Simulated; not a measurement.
An input for the program (WS2/WSe2 (heterobilayer)):

```yaml
crystal:
  lattice:
    - [3.2190022178, 0.0, 0.0]
    - [-1.6095011089, 2.7877376955, 0.0]
    - [0.0, 0.0, 42.2]
  atoms:
    - { symbol: W, position: [0.3333333333, 0.6666666667, 0.4245745955] }
    - { symbol: S, position: [0.6666666667, 0.3333333333, 0.4613509029] }
    - { symbol: S, position: [0.6666666667, 0.3333333333, 0.3877223768] }
    - { symbol: W, position: [0.6666666667, 0.3333333333, 0.5717748791] }
    - { symbol: Se, position: [0.0, 0.0, 0.6122776232] }
    - { symbol: Se, position: [0.0, 0.0, 0.5313146296] }
  periodic: [true, true, false]
kpoints:
  mp_grid: { grid: [9, 9, 1] }
  band_path:
    path: [[0.0, 0.0, 0.0], [0.5, 0.0, 0.0], [0.3333333333, 0.3333333333, 0.0]]
    npoints: 1
hamiltonian:
  xc: hse06
  pseudopotentials: { kind: paw, paw: { folder: "./paw" } }
scf:
  occupations: { method: fixed }
  n_extra_bands: 6
output:
  eigenvalues: true
```

```sh
dft run input.yaml --threads 3 --pin off --max-ram 92160MiB --backend cuda --events-out ev --progress --plain --runs-dir out --devices 1 --max-vram 13GiB
```

Q: Estimate wall time and host memory on 1 × NVIDIA H100 80GB HBM3 (shared by 6 runs) with 3 threads of AMD EPYC 7R13 (Zen 3), shared host.

It took 52 s; on shared hardware allow 26 s to 1.7 min. Peak host memory was 2.1 GiB. The sizes that set the cost: 7521 plane waves a state, 12 irreducible k points and 27 SCF cycles.

Exact exchange couples every pair of k points and filled bands, so it costs far more than a semilocal run.

[Paths, hosts, dates, memory and timing lines, banners, echoed tables and standing remarks are left out of the program output.]

[Logs are printed without paths, hosts, clocks, repeated set-up lines and the standing remarks that a program may print on its own settings, such as how far it seeks lower states.]

[Runs of the session that timed out or met a known fault of the program may be left out.]

[Cells called generated may have been cut or substituted from an entry of the Crystallography Open Database or the Materials Project.]

[Hosts, paths, dates, database ids (printed as entryN), source tags and the programs' standing remarks are cut or masked in the printed files.]
